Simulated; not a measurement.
## honeycomb AlN 5 layers, AA': dipole of the cell against applied field, fitted and tested on a withheld row

System: honeycomb AlN 5 layers, AA', 5 N and 5 Al in the cell. Cell as run: a = 3.244, b = 3.244, c = 26.510 Å, angles 90.0, 90.0, 120.0°, 10 atoms. From the study “5-layer honeycomb AlN (AA') in a perpendicular field”.

Method: plane-wave DFT, PBE-D3(BJ), built-in PAW; response to a field along the normal, atoms held. The program's warnings: xc potential rough in thin density. Semilocal functionals give gaps that are too small, and excitons are not included.

Results; the value marked ? is withheld:

| applied field (V/Å) | dipole of the cell (e·Å) |
| --- | --- |
| -0.1 | -0.0472 |
| 0 | 0.0000 |
| 0.1 | 0.0472 |
| 0.2 | ? |
| 0.3 | 0.1418 |

Q: Fit the rows given and predict the dipole of the cell at applied field = 0.2 V/Å.

**Law.** In a weak field the induced dipole is proportional to the field, so the points should lie on a straight line whose intercept is the permanent dipole. In symbols, p = c0 + c1 F, with dipole of the cell in e·Å.

**Fit.** Least squares on 4 rows: the means are 0.075 for F and 0.03545 for the value; the sums about the means are Sxx = 0.0875 and Sxy = 0.041345. So c1 = Sxy/Sxx = 0.472514 and c0 = 0.03545 − c1 × 0.075 = 1.1429e-5.

| applied field (V/Å) | computed | fit | computed − fit |
| --- | --- | --- | --- |
| -0.1 | -0.0472 | -0.04724 | 0.00004 |
| 0 | 0.0000 | 0.00001 | -0.00001 |
| 0.1 | 0.0472 | 0.04726 | -0.00006 |
| 0.3 | 0.1418 | 0.14177 | 0.00003 |

The slope, 0.473 e Å²/V, is the response of the cell; times 14.40 eV Å it is a polarisability volume α of 6.8 Å³. Over the cell's area of 9.116 Å², 4πα/A = 9.38 Å, which in a slab model is d (1 − 1/ε).

**Prediction.** At applied field = 0.2 V/Å the law predicts 0.09451 e·Å. The computed value is 0.0945 e·Å, within one unit of its last digit of the prediction. The row lies between fitted rows, so this is an interpolation. The miss is of the size of the rounding of the printed values.

Wall times in the study that this comes from, which may hold more runs than are used here (PBE-D3(BJ), AlN, 10 atoms, k-mesh 18×18×1, cutoff 420 eV), all on 2 threads of Arm Neoverse V1, shared host:

| run | runs | wall time |
| --- | --- | --- |
| SCF, bands and DOS | 1 | 31 s |
| SCF and bands | 4 | 36 to 39 s each |

[Hosts, paths, dates, database ids (printed as entryN), source tags and the programs' standing remarks are cut or masked in the printed files.]

[Maps of the electrostatic potential energy from the program leave out the sawtooth potential of an applied field or a dipole correction, so their vacuum need not be flat; planar profiles and work functions include it.]
